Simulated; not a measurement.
# Calculated records

```json
{"subject": "5-layer 1T-SnSe2 (AA) in a perpendicular field", "lattice_ang": [[3.8374, 0.0, 0.0], [-1.9187, 3.3233, 0.0], [0.0, 0.0, 45.2068]], "atoms": [["Se", 0.6667, 0.3333, 0.1991], ["Sn", 0.0, 1.0, 0.2344], ["Se", 0.3333, 0.6667, 0.2697], ["Se", 0.6667, 0.3333, 0.3318], ["Sn", 0.0, 1.0, 0.367], ["Se", 0.3333, 0.6667, 0.4023], ["Se", 0.6667, 0.3333, 0.4647], ["Sn", 0.0, 0.0, 0.5], ["Se", 0.3333, 0.6667, 0.5353], ["Se", 0.6667, 0.3333, 0.5977], ["Sn", 1.0, 0.0, 0.633], ["Se", 0.3333, 0.6667, 0.6682], ["Se", 0.6667, 0.3333, 0.7303], ["Sn", 1.0, 0.0, 0.7656], ["Se", 0.3333, 0.6667, 0.8009]], "method": "plane-wave DFT, PBE-D3(BJ), built-in PAW (and 1 further level or step)", "program": "unnamed code", "settings_of_one_run": "cutoff 420 eV, 12×12×1 k-mesh, Fermi-Dirac occupations, smearing width 0.02585 eV, 5 layers, stack 5-layer 1T-SnSe2 (AA), PAW set soft 2", "cost": "6 runs, 37 min in all on 4 threads of Arm Neoverse V1, shared host (the runs of this entry)", "notes": "The program’s warnings: xc potential rough in thin density. Semilocal functionals give gaps that are too small, and excitons are not included. Spin-orbit coupling is left out, which matters for the bands of elements this heavy.", "results": {"gap_without_field": "0.507 eV", "ionisation_energy_upper_face": "5.81 eV", "electron_affinity_upper_face": "5.30 eV", "equivalent_conductor_thickness_atoms_held": "27.4 Å"}}
```

[Logs are printed without paths, hosts, clocks, repeated set-up lines and the standing remarks that a program may print on its own settings, such as how far it seeks lower states.]

[Hosts, paths, dates, database ids (printed as entryN), source tags and the programs' standing remarks are cut or masked in the printed files.]

[Maps of the electrostatic potential energy from the program leave out the sawtooth potential of an applied field or a dipole correction, so their vacuum need not be flat; planar profiles and work functions include it.]
